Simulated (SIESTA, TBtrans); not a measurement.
# 17 atomic layers of GaAs(001), As-terminated, between Pt(100) leads (relaxed at zero bias, lead layers held): electron transport, part 2 of 3

Aim: how much does the transmission of 17 atomic layers of GaAs(001), As-terminated, between Pt(100) leads (relaxed at zero bias, lead layers held) hang on the level of theory, and what does each level cost? The current runs along the third cell vector; the first and last atoms are layers of the leads.

SIESTA 5.4.2 and TBtrans 5.4.2; PBE, numerical atomic orbitals (DZP), PseudoDojo norm-conserving files converted to PSML; other levels are named step by step (the session's first sound run).

So far. Step 2 (Relaxation with the leads held): The path lists 5 of the run's 6 geometries; the energy of the last one is missing from the table. From the first geometry to the last the energy changes by -0.367 eV. Step 3 (The electrode): SIESTA lists orbital radii in bohr. The longest on the lead's atoms, 6.39 bohr, is 3.38 Å, so two such orbitals overlap up to 6.77 Å; the nearest atoms of layers two apart are 10.12 Å apart.

### 4. Self-consistent junction, 0 V, case PBE, DZP, periodic

This step: PBE, numerical atomic orbitals (DZP), PseudoDojo norm-conserving files converted to PSML; periodic run of the junction (SIESTA 5.4.2).

System of this step: 17 atomic layers of GaAs(001), As-terminated, between Pt(100) leads as built, then relaxed. The cell holds 43 atoms: 26 Pt, 9 As and 8 Ga. Cell: a = 3.970 Å, b = 3.970 Å, c = 50.759 Å, α = 90.0°, β = 90.0°, γ = 90.0°. Regions: left electrode layer, 8 atoms (8 Pt); scattering region, 27 atoms (10 Pt, 9 As and 8 Ga); right electrode layer, 8 atoms (8 Pt). The structure's axis is c.

The junction runs as a periodic cell, and its Hamiltonian is saved for the transmission.

The input, DEV.fdf:

```
SystemLabel DEV
NumberOfAtoms 43
NumberOfSpecies 3
%block ChemicalSpeciesLabel
  1 78 Pt
  2 33 As
  3 31 Ga
%endblock ChemicalSpeciesLabel
LatticeConstant 1.0 Ang
%block LatticeVectors
  3.970000 0.000000 0.000000
  0.000000 3.970000 0.000000
  0.000000 0.000000 50.758668
%endblock LatticeVectors
AtomicCoordinatesFormat Ang
%block AtomicCoordinatesAndAtomicSpecies
  0.000000 0.000000 0.992500 1
  1.985000 1.985000 0.992500 1
  1.985000 0.000000 2.977500 1
  0.000000 1.985000 2.977500 1
  0.000000 0.000000 4.962500 1
  1.985000 1.985000 4.962500 1
  1.985000 0.000000 6.947500 1
  0.000000 1.985000 6.947500 1
  -0.000000 0.000000 8.946152 1
  1.985000 1.985000 8.888387 1
  1.985000 0.000000 10.845916 1
  0.000000 1.985000 11.000712 1
  0.000000 -0.000000 12.546407 2
  1.985000 -0.000000 14.145478 3
  1.985000 1.985000 15.590583 2
  -0.000000 1.985000 17.066487 3
  0.000000 -0.000000 18.518709 2
  1.985000 -0.000000 19.987443 3
  1.985000 1.985000 21.449975 2
  0.000000 1.985000 22.919080 3
  -0.000000 -0.000000 24.385390 2
  1.985000 -0.000000 25.852610 3
  1.985000 1.985000 27.320802 2
  0.000000 1.985000 28.784324 3
  -0.000000 0.000000 30.252205 2
  1.985000 -0.000000 31.705313 3
  1.985000 1.985000 33.180938 2
  0.000000 1.985000 34.627798 3
  0.000000 0.000000 36.227705 2
  1.985000 -0.000000 37.774321 1
  -0.000000 1.985000 37.930160 1
  -0.000000 0.000000 39.833290 1
  1.985000 1.985000 39.889977 1
  1.985000 0.000000 41.849859 1
  -0.000000 1.985000 41.825785 1
  0.000000 0.000000 43.811168 1
  1.985000 1.985000 43.811168 1
  1.985000 0.000000 45.796168 1
  0.000000 1.985000 45.796168 1
  0.000000 0.000000 47.781168 1
  1.985000 1.985000 47.781168 1
  1.985000 0.000000 49.766168 1
  0.000000 1.985000 49.766168 1
%endblock AtomicCoordinatesAndAtomicSpecies
XC.Functional GGA
XC.Authors PBE
PAO.BasisSize DZP
PAO.EnergyShift 0.01 Ry
PAO.SplitNorm 0.15
Mesh.Cutoff 300 Ry
ElectronicTemperature 300 K
Spin non-polarized
MaxSCFIterations 200
SCF.MustConverge true
SCF.DM.Tolerance 0.0001
SCF.H.Tolerance 0.001 eV
SCF.Mixer.Method Pulay
SCF.Mixer.Weight 0.05
SCF.Mixer.History 10
WriteMullikenPop 1
%block kgrid.MonkhorstPack
  8 0 0 0.0
  0 8 0 0.0
  0 0 2 0.0
%endblock kgrid.MonkhorstPack
%block TS.Elecs
  Left
  Right
%endblock TS.Elecs
%block TS.Elec.Left
  HS ELEC.TSHS
  DM-init bulk
  chemical-potential Left
  semi-inf-direction -A3
  electrode-position 1
  bulk true
  Eta 0.0001 eV
  Out-of-core false
  tbt.Out-of-core false
%endblock TS.Elec.Left
%block TS.Elec.Right
  HS ELEC.TSHS
  DM-init bulk
  chemical-potential Right
  semi-inf-direction +A3
  electrode-position end -1
  bulk true
  Eta 0.0001 eV
  Out-of-core false
  tbt.Out-of-core false
%endblock TS.Elec.Right
%block TS.ChemPots
  Left
  Right
%endblock TS.ChemPots
%block TS.ChemPot.Left
  mu V/2
  contour.eq
    begin
      C-Left
      T-Left
    end
%endblock TS.ChemPot.Left
%block TS.Contour.C-Left
  part circle
  from -120.0 eV + V/2 to -10 kT + V/2
  points 40
  method g-legendre
%endblock TS.Contour.C-Left
%block TS.Contour.T-Left
  part tail
  from prev to inf
  points 10
  method g-fermi
%endblock TS.Contour.T-Left
%block TS.ChemPot.Right
  mu -V/2
  contour.eq
    begin
      C-Right
      T-Right
    end
%endblock TS.ChemPot.Right
%block TS.Contour.C-Right
  part circle
  from -120.0 eV - V/2 to -10 kT - V/2
  points 40
  method g-legendre
%endblock TS.Contour.C-Right
%block TS.Contour.T-Right
  part tail
  from prev to inf
  points 10
  method g-fermi
%endblock TS.Contour.T-Right
TS.Elecs.Neglect.Principal true
TS.Contours.Eq.Pole 2.5 eV
%block TS.Contours.nEq
  neq
%endblock TS.Contours.nEq
%block TS.Contour.nEq.neq
  part line
  from -|V|/2 - 5 kT to |V|/2 + 5 kT
  delta 0.02 eV
  method mid-rule
%endblock TS.Contour.nEq.neq
Diag.ParallelOverK true
SaveElectrostaticPotential true
DM.UseSaveDM true
SolutionMethod diagon
TS.HS.Save true
```

On the command line:

```
OMP_NUM_THREADS=1 mpirun -n 4 siesta DEV.fdf > periodic.scf0.out
```

Log:

```text
[set-up: chosen lines alone; mixer, timer, moment and ruler lines and repeats of a warning are left out throughout]
                           *  WELCOME TO SIESTA  *
reinit: Reading from file DEV.fdf
reinit: System Label: DEV
Semicore shell(s) with  8 electrons included in the valence for Pt
Semicore shell(s) with 10 electrons included in the valence for As
Semicore shell(s) with 10 electrons included in the valence for Ga
# WARNING: This information might be incomplete!
siesta: System type = bulk
initatomlists: Number of atoms, orbitals, and projectors:     43   800  1138
redata: Spin configuration                          = none
redata: Mesh Cutoff                                 =   300.0000 Ry
redata: Max. number of SCF Iter                     =      200
Total number of electrons:   707.000000
siesta: k-grid: Number of k-points = 77
Attempting to read DM from file... Failed...
InitMesh: MESH = 48 x 48 x 540 = 1244160
InitMesh: Mesh cutoff (required, used) =   300.000   312.802 Ry
[...]
iscf     Eharris(eV)        E_KS(eV)     FreeEng(eV)     dDmax    Ef(eV) dHmax(eV)
   scf:    1  -100659.761784  -123541.842562  -123541.910624  0.991490 -0.132967802.265675
   scf:    2  3349397.326452   955318.702907   955318.666896 68.043602 -5.109369**********
   scf:    3  -190549.116152  -133460.886320  -133460.948752 68.163374 -2.202752258.227430
   scf:    4  -130710.284794  -133204.121343  -133204.195988  0.655806 -2.181302350.626246
   scf:    5  -135299.123696  -134559.502194  -134559.601577  0.338678 -2.095456169.410116
   scf:    6  -134423.795338  -134610.992016  -134611.088382  0.142194 -2.079791149.728562
   scf:    7  -134755.247985  -134913.754198  -134913.856336  0.315156 -1.996983 34.091716
   scf:    8  -134923.874225  -134932.040363  -134932.135491  0.066220 -2.047053 25.074363
   scf:    9  -134530.112145  -134810.486242  -134810.592335  0.232209 -2.237130101.983197
   scf:   10  -134934.823018  -134955.016852  -134955.114827  0.148622 -2.217272  9.868138
   scf:   11  -134702.690445  -134872.447111  -134872.554801  0.255270 -2.507198 81.349590
   scf:   12  -134953.332539  -134915.989094  -134916.100061  0.038638 -2.541582 60.812703
   scf:   13  -134958.814579  -134971.953579  -134972.062935  0.133838 -2.652405  7.126134
   scf:   14  -134973.480177  -134973.524823  -134973.636932  0.024780 -2.651191  3.341478
   scf:   15  -134971.619802  -134973.225331  -134973.341747  0.048753 -2.729272  6.574563
   scf:   16  -134973.828874  -134973.863709  -134973.977394  0.024047 -2.699602  0.997577
   scf:   17  -134973.879637  -134973.884351  -134973.999171  0.010062 -2.722800  1.149863
   scf:   18  -134973.807182  -134973.872467  -134973.988559  0.010346 -2.752644  1.860702
   scf:   19  -134973.931581  -134973.915969  -134974.032042  0.003840 -2.755968  0.725085
   scf:   20  -134973.869220  -134973.913376  -134974.029465  0.004478 -2.766073  0.843988
   scf:   21  -134973.920227  -134973.922516  -134974.038833  0.002141 -2.767764  0.553090
   scf:   22  -134973.926640  -134973.925386  -134974.041830  0.001343 -2.770022  0.288031
   scf:   23  -134973.932946  -134973.929596  -134974.046069  0.002878 -2.771780  0.109319
   scf:   24  -134973.933224  -134973.931652  -134974.048116  0.001734 -2.770954  0.066379
   scf:   25  -134973.932225  -134973.932023  -134974.048615  0.001596 -2.772182  0.077481
   scf:   26  -134973.932720  -134973.932504  -134974.049225  0.001852 -2.771699  0.047685
   scf:   27  -134973.932520  -134973.932533  -134974.049267  0.000228 -2.771541  0.028122
   scf:   28  -134973.932530  -134973.932543  -134974.049284  0.000090 -2.771423  0.018602
   scf:   29  -134973.932503  -134973.932530  -134974.049302  0.000181 -2.771615  0.022754
   scf:   30  -134973.932531  -134973.932534  -134974.049322  0.000289 -2.771284  0.014871
   scf:   31  -134973.932533  -134973.932535  -134974.049328  0.000067 -2.771187  0.006674
   scf:   32  -134973.932506  -134973.932521  -134974.049332  0.000105 -2.771329  0.005267
   scf:   33  -134973.932507  -134973.932514  -134974.049335  0.000084 -2.771423  0.004841
   scf:   34  -134973.932509  -134973.932512  -134974.049335  0.000020 -2.771429  0.003513
   scf:   35  -134973.932508  -134973.932510  -134974.049337  0.000064 -2.771332  0.003205
   scf:   36  -134973.932490  -134973.932500  -134974.049338  0.000084 -2.771275  0.002732
   scf:   37  -134973.932492  -134973.932496  -134974.049338  0.000026 -2.771285  0.002727
   scf:   38  -134973.932491  -134973.932494  -134974.049338  0.000023 -2.771284  0.001268
   scf:   39  -134973.932487  -134973.932490  -134974.049338  0.000024 -2.771290  0.000439
SCF Convergence by DM+H criterion
max |DM_out - DM_in|         :     0.0000241716
max |H_out - H_in|      (eV) :     0.0004390058
SCF cycle converged after 39 iterations
[...]
siesta: E_KS(eV) =          -134973.9325
[...]
Max    0.344777    constrained
[...]
siesta: Final energy (eV):
siesta:  Band Struct. =  -21021.243548
siesta:       Kinetic =   58708.950740
siesta:       Hartree =  318852.590335
siesta:         Edftu =       0.000000
siesta:       Eso     =       0.000000
siesta:    Ext. field =       0.000000
siesta:         Exch. =  -25634.403302
siesta:         Corr. =   -1556.839843
siesta:     Bulk bias =       0.000000
siesta:   Exch.-corr. =  -27191.243145
siesta:  Ion-electron = -698510.556059
siesta:       Ion-ion =  213166.325638
siesta:       Ekinion =       0.000000
siesta: D3 dispersion =       0.000000
siesta:         Total = -134973.932490
siesta:         Fermi =      -2.771290
[...]
WARNING: BASIS_ENTHALPY and BASIS_HARRIS_ENTHALPY files are deprecated. They will be removed in future releases.
[...]
Job completed
Job completed
```

Run time: 25 min. Hardware: 4 MPI ranks of Arm Neoverse V1, shared host; peak memory 1.9 GiB.

Numbers from this step:

```
free energy  : -134974.0493 eV
Fermi energy : -2.771 eV
orbitals     : 800
lead step    : -0.002446 eV
```

This run is periodic; the leads' self-energies come in only at the next step. Counted from each run's Fermi level, the end layer's on-site energies lie 0.0024 eV from those of the bulk electrode, a small step on average.

### 5. T(E) at 0 V, case PBE, DZP, periodic

This step: PBE, numerical atomic orbitals (DZP), PseudoDojo norm-conserving files converted to PSML; Hamiltonian of the periodic cell between leads' self-energies (TBtrans 5.4.2).

With the Hamiltonian fixed, the transmission follows on an energy grid along the real axis; no further self-consistency is needed.

The input, TBT.fdf:

```
TS.Voltage 0 eV
TBT.HS DEV.TSHS
%block TBT.k
  14 0 0 0.0
  0 14 0 0.0
  0 0 1 0.0
%endblock TBT.k
%block TBT.Contour.line
  from -1.02 eV to 1.02 eV
  delta 0.04 eV
  method mid-rule
%endblock TBT.Contour.line
TBT.T.Bulk true
TBT.DOS.Gf true
TBT.T.Eig 0
TBT.Elecs.Eta 0.0001 eV
%include DEV.fdf
```

On the command line:

```
OMP_NUM_THREADS=1 mpirun -n 4 tbtrans TBT.fdf > periodic.tbt0.out
```

Log:

```text
[set-up: chosen lines alone; mixer, timer, moment and ruler lines and repeats of a warning are left out throughout]
                           *  WELCOME TO TBtrans  *
reinit: Reading from file TBT.fdf
reinit: System Label: DEV
tbt: Number of transport k-points = 100
tbt: Electronic temperature (reference)             =  300.0000 K
tbt: No applied bias
tbt:           >> Electrodes <<
tbt: >> Left
tbt:   Chemical shift                               =    0.000000 eV
tbt:   Electronic temperature                       =  300.000000 K
tbt:   Electrode self-energy imaginary Eta          =  0.1000E-03 eV
tbt: >> Right
tbt:   Chemical shift                               =    0.000000 eV
tbt:   Electronic temperature                       =  300.000000 K
tbt:   Electrode self-energy imaginary Eta          =  0.1000E-03 eV
ts:              >> TBtrans contour <<
 Left principal cell is perfect!
 Right principal cell is perfect!
Region (27): [A]-device
  [ 9 -- 35 ]
  [ 1 -- 8 ]
  [ 9 -- 14 ]
  [ 36 -- 43 ]
  [ 29 -- 35 ]
Region (5): [TRI] device region
tbt: [memory] sum of electrode and sparse: 17.966 MB
tbt: Estimated file size of DEV.TBT.nc: 15.633 MB
[...]
Currents (ensure entire Fermi function window):
Left -> Right, V [V] / I [A]:  0.00000     V /  0.00000     A
Left -> Right, V [V] / P [W]:  0.00000     V /  0.00000     W
```

The job ended after 8.3 min (4 MPI ranks; peak memory 0.26 GiB).

This step gave:

```yaml
transmission_at_the_fermi_level: 0.01581
open_channels_of_the_lead: 4.118
conductance: 0.009782 G₀
conductance_per_area: 4.81e12 S/m²
```

One spin. Table of transmission by energy, zero at the Fermi level:

```csv
energy (eV),transmission
-1.000,0.0748
-0.960,0.0550
-0.880,0.0260
-0.840,0.0200
-0.800,0.0182
-0.720,0.0462
-0.680,0.0193
-0.640,0.0102
-0.560,0.00735
-0.520,0.00667
-0.440,0.00578
-0.400,0.00585
-0.360,0.00552
-0.280,0.00575
-0.240,0.00749
-0.200,0.00582
-0.120,0.00599
-0.080,0.00805
-0.040,0.00589
0.000,0.0158
0.040,0.00737
0.080,0.00910
0.120,0.0104
0.200,0.0122
0.240,0.0126
0.280,0.0136
0.360,0.0145
0.400,0.0186
0.440,0.0244
0.520,0.0390
0.560,0.0500
0.640,0.0647
0.680,0.0681
0.720,0.0718
0.800,0.0832
0.840,0.0944
0.880,0.111
0.960,0.173
1.000,0.207
```

At the mean Fermi level; k in fractions of b1, b2. Transmission by k, the first 40 of 100 rows:

```csv
k1,k2,weight,t
-0.4286,0,0.0102,0.0323
-0.3571,0,0.0102,0.01032
-0.2857,0,0.0102,0.01692
-0.2143,0,0.0102,0.0062
-0.1429,0,0.0102,0.01593
-0.07143,0,0.0102,0.08207
0,0,0.005102,0.3868
0.5,0,0.005102,0.01826
-0.4286,0.07143,0.0102,0.01398
-0.3571,0.07143,0.0102,0.002965
-0.2857,0.07143,0.0102,0.007039
-0.2143,0.07143,0.0102,0.002123
-0.1429,0.07143,0.0102,0.2219
-0.07143,0.07143,0.0102,0.002698
0,0.07143,0.0102,0.07626
0.07143,0.07143,0.0102,0.002698
0.1429,0.07143,0.0102,0.2219
0.2143,0.07143,0.0102,0.002123
0.2857,0.07143,0.0102,0.007039
0.3571,0.07143,0.0102,0.002965
0.4286,0.07143,0.0102,0.01398
0.5,0.07143,0.0102,0.004178
-0.4286,0.1429,0.0102,7.44e-5
-0.3571,0.1429,0.0102,8.95e-5
-0.2857,0.1429,0.0102,9.58e-5
-0.2143,0.1429,0.0102,9.44e-4
-0.1429,0.1429,0.0102,4.12e-4
-0.07143,0.1429,0.0102,0.2278
0,0.1429,0.0102,0.01457
0.07143,0.1429,0.0102,0.2278
0.1429,0.1429,0.0102,4.12e-4
0.2143,0.1429,0.0102,9.44e-4
0.2857,0.1429,0.0102,9.58e-5
0.3571,0.1429,0.0102,8.95e-5
0.4286,0.1429,0.0102,7.44e-5
0.5,0.1429,0.0102,1.88e-5
-0.4286,0.2143,0.0102,2.05e-8
-0.3571,0.2143,0.0102,2.40e-7
-0.2857,0.2143,0.0102,1.57e-5
-0.2143,0.2143,0.0102,8.54e-5
```

Mulliken DOS an atom, one spin over height of the atomic layer and energy from the Fermi level.

Ten even steps from '0' (0.01 states/eV) to '9' (1.19 states/eV), each cell a mean:
```
1111000000000000011111
1111000000000000011111
1110000000000000001111
1110000000000000001111
1110000000000000001111
1110000000000000001111
2110000000000000001121
3211000000000000011233
4311000000000000011344
5311000000000000011356
7311000000000000011368
7411000000000000011479
8411000000000000011479
8511000000000000011589
7411000000000000011477
7411000000000000011466
7401000000000000010466
7401000000000000010466
6400000010101000010464
5400001021212110010454
5400000000000000000454
5400000000000000011676
```
Columns: height of the atomic layer (Å) from 8.92 to 41.8 (not evenly spaced); rows upwards: energy from the Fermi level (eV) from -1 to 1.

One spin. Open channels of the lead against energy, zero at the Fermi level:

```csv
energy (eV),open channels of the lead
-1.000,3.94
-0.960,3.92
-0.880,3.98
-0.840,3.83
-0.800,3.92
-0.720,4.00
-0.680,3.92
-0.640,4.12
-0.560,4.46
-0.520,4.26
-0.440,4.26
-0.400,4.26
-0.360,4.38
-0.280,4.67
-0.240,4.79
-0.200,5.02
-0.120,4.89
-0.080,4.75
-0.040,4.44
0.000,4.12
0.040,3.74
0.080,3.53
0.120,3.07
0.200,2.47
0.240,2.45
0.280,2.37
0.360,1.88
0.400,1.86
0.440,1.87
0.520,1.58
0.560,1.58
0.640,1.70
0.680,1.74
0.720,1.78
0.800,1.70
0.840,1.70
0.880,1.70
0.960,1.70
1.000,1.70
```

One spin; device region. The density of states, device by energy, zero at the Fermi level; read off at these points:

energy (eV), density of states, device (states/eV) and a bar from the least value:
```
   -1.000        7.9 ###################
   -0.960        9.7 ##########################
   -0.880        7.1 ################
   -0.840        7.0 ################
   -0.800       10.8 ##############################
   -0.720        8.9 #######################
   -0.680        7.6 ##################
   -0.640        7.5 ##################
   -0.560        8.4 #####################
   -0.520        7.9 ###################
   -0.440        7.7 ##################
   -0.400        7.9 ###################
   -0.360        8.4 #####################
   -0.280        9.1 ########################
   -0.240       10.5 #############################
   -0.200       10.3 ############################
   -0.120        8.6 ######################
   -0.080        9.0 #######################
   -0.040        8.6 ######################
    0.000        9.8 ##########################
    0.040        7.6 ##################
    0.080        7.4 #################
    0.120        6.9 ################
    0.200        5.7 ###########
    0.240        6.2 #############
    0.280        6.1 #############
    0.360        3.7 ####
    0.400        3.4 ###
    0.440        2.9 #
    0.520        2.6 
    0.560        2.8 #
    0.640        3.2 ###
    0.680        3.0 ##
    0.720        2.9 #
    0.800        2.5 
    0.840        3.0 ##
    0.880        2.7 #
    0.960        2.9 #
    1.000        3.1 ##
```

The conductance is 0.00978 G0. That is a thermal mean; T at the Fermi level itself gives 0.0158 G0, and T(E) is not smooth near it. One point of the energy grid, at -0.00 eV, carries about 56 % of the thermally weighted sum, so the grid doesn't resolve T(E) there and the value is uncertain. By hand: With G0 = 2e²/h = 77.48 µS, G = 0.00978 × 77.48 µS = 0.758 µS, a resistance of 1.32 MΩ a cell. Per area that is a resistance of 0.208 Ω µm². The largest transmission lies at normal incidence, 0.39.

[end of part 2 of 3]

[Logs are printed without paths, hosts, clocks, repeated set-up lines and the standing remarks that a program may print on its own settings, such as how far it seeks lower states.]

[Hosts, paths, dates, database ids (printed as entryN), source tags and the programs' standing remarks are cut or masked in the printed files.]

[The hand estimate by Mott's formula is printed only where it lies within 25 % of the full integral.]
